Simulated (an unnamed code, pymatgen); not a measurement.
# Powder patterns of Na2MgSiS4 with pymatgen

Aim: the powder lines of Na2MgSiS4, from the structure by a short script. The structure is made up (other elements in a known structure type) and was relaxed with DFT (PBE) in that symmetry; it need not be stable.

Library: pymatgen 2026.9.24; kinematic powder X-ray diffraction, neutral independent atoms without anomalous dispersion, Lorentz-polarisation factor of an unpolarised beam without monochromator. For the neutron runs: kinematic powder neutron diffraction, constant wavelength, bound coherent scattering lengths of natural elements, Lorentz factor 1/(sin² θ cos θ), nuclear scattering alone.

## Run 1: Cu Kα1 X-rays, λ = 1.54056 Å

Contents of sample.cif:

```cif
data_sample
_cell_length_a 7.26060
_cell_length_b 7.26060
_cell_length_c 6.28624
_cell_angle_alpha 90.0000
_cell_angle_beta 90.0000
_cell_angle_gamma 90.0000
_space_group_name_H-M_alt 'I-42m'
_space_group_IT_number 121
loop_
_space_group_symop_operation_xyz
  'x,y,z'
  'y,-x,-z'
  '-x,-y,z'
  '-y,x,-z'
  'x,-y,-z'
  'y,x,z'
  '-x,y,-z'
  '-y,-x,z'
  'x+1/2,y+1/2,z+1/2'
  'y+1/2,-x+1/2,-z+1/2'
  '-x+1/2,-y+1/2,z+1/2'
  '-y+1/2,x+1/2,-z+1/2'
  'x+1/2,-y+1/2,-z+1/2'
  'y+1/2,x+1/2,z+1/2'
  '-x+1/2,y+1/2,-z+1/2'
  '-y+1/2,-x+1/2,z+1/2'
loop_
_atom_site_label
_atom_site_type_symbol
_atom_site_fract_x
_atom_site_fract_y
_atom_site_fract_z
_atom_site_occupancy
  S1 S 0.16593 0.16593 0.21037 1
  Si1 Si 0.000000 0.000000 0.000000 1
  Mg1 Mg 0.000000 0.000000 0.500000 1
  Na1 Na 0.500000 0.000000 0.000000 1
```

File run.py:

```python
from pymatgen.analysis.diffraction.xrd import XRDCalculator
from pymatgen.core import Structure

s = Structure.from_file("sample.cif")
print(s.composition.formula, "|", len(s), "sites | density %.3f g/cm^3" % s.density)
calc = XRDCalculator(wavelength="CuKa1")
pat = calc.get_pattern(s, two_theta_range=(0, 55))
print("two_theta,d_spacing,intensity,reflections")
for tt, d, i, hkls in zip(pat.x, pat.d_hkls, pat.y, pat.hkls):
    if i < 2:
        continue
    print(f"{tt:.3f},{d:.4f},{i:.2f}," + " ".join("(" + " ".join(map(str, h["hkl"])) + ")x%d" % h["multiplicity"] for h in hkls))
```

```console
$ python run.py
```

```text
Na4 Mg2 Si2 S8 | 16 sites | density 2.271 g/cm^3
two_theta,d_spacing,intensity,reflections
17.258,5.1340,21.98,(1 1 0)x4
18.655,4.7525,8.90,(1 0 1)x8
24.500,3.6303,6.43,(2 0 0)x4
30.972,2.8849,100.00,(2 1 1)x16
33.399,2.6807,11.99,(1 1 2)x8
34.923,2.5670,34.41,(2 2 0)x4
37.829,2.3762,76.18,(2 0 2)x8
39.204,2.2960,9.73,(3 1 0)x8
39.881,2.2586,2.19,(3 0 1)x8
44.990,2.0132,3.03,(1 0 3)x8
45.589,1.9882,13.54,(2 2 2)x8
49.097,1.8540,10.44,(3 1 2)x16
51.889,1.7606,12.44,(2 1 3)x16
53.501,1.7113,9.11,(3 3 0)x4
54.035,1.6957,16.54,(4 1 1)x16
```

Time and hardware: 1.5 s on 4 threads of Arm Neoverse V1, on a shared host, peak memory 0.16 GiB.

15 lines are printed; the strongest is 211 at 30.97° (d = 2.885 Å).

## Run 2: neutrons of λ = 1 Å

run.py:

```python
from pymatgen.analysis.diffraction.neutron import NDCalculator
from pymatgen.core import Lattice, Structure

s = Structure.from_spacegroup(
    "I-42m", Lattice.tetragonal(7.2606, 6.28624),
    ["S", "Si", "Mg", "Na"],
    [[0.16593, 0.16593, 0.21037],
     [0, 0, 0],
     [0, 0, 0.5],
     [0.5, 0, 0]], tol=1e-3)
print(s.composition.formula, "|", len(s), "sites | density %.3f g/cm^3" % s.density)
calc = NDCalculator(wavelength=1)
pat = calc.get_pattern(s, two_theta_range=(0, 30))
print("2theta      d       I   hkl x multiplicity")
for tt, d, i, hkls in zip(pat.x, pat.d_hkls, pat.y, pat.hkls):
    if i >= 1:
        print("%7.3f %7.4f %7.2f  " % (tt, d, i) + " ".join("(" + " ".join(map(str, h["hkl"])) + ")x%d" % h["multiplicity"] for h in hkls))
```

```console
$ python run.py
```

```text
Na4 Mg2 Si2 S8 | 16 sites | density 2.271 g/cm^3
2theta      d       I   hkl x multiplicity
 11.178  5.1340   12.94  (1 1 0)x4
 15.833  3.6303   30.57  (2 0 0)x4
 18.307  3.1431    4.22  (0 0 2)x2
 19.961  2.8849   45.07  (2 1 1)x16
 21.500  2.6807    4.45  (1 1 2)x8
 22.464  2.5670   47.13  (2 2 0)x4
 24.294  2.3762  100.00  (2 0 2)x8
 25.156  2.2960    2.40  (3 1 0)x8
 25.580  2.2586    3.13  (3 0 1)x8
 28.760  2.0132    4.04  (1 0 3)x8
 29.131  1.9882   33.51  (2 2 2)x8
```

Run time: 1.4 s on 4 threads of Arm Neoverse V1, on a shared host, peak memory 0.16 GiB.

11 lines are printed; the strongest is 202 at 24.29° (d = 2.376 Å).

**Reading.** The cell of run 1 is tetragonal, I-42m. All indices obey h+k+l=2n, so the lattice is body-centred (I). The space group sets no further condition on zones or rows. Absences alone leave I4, I-4, I4/m, I422, I4mm, I-4m2, I-42m and I4/mmm; intensities must choose among them. The listed lines don't settle it: they also obey conditions that the true group lacks (for one, 00l: l=4n), since the lines that break them are weak, overlapped or out of range. Groups such as I4_1 and I4_122, each with conditions of its own, can't be excluded from this list.

[Logs are printed without paths, hosts, clocks, repeated set-up lines and the standing remarks that a program may print on its own settings, such as how far it seeks lower states.]

[A formula made up here can match a known compound.]
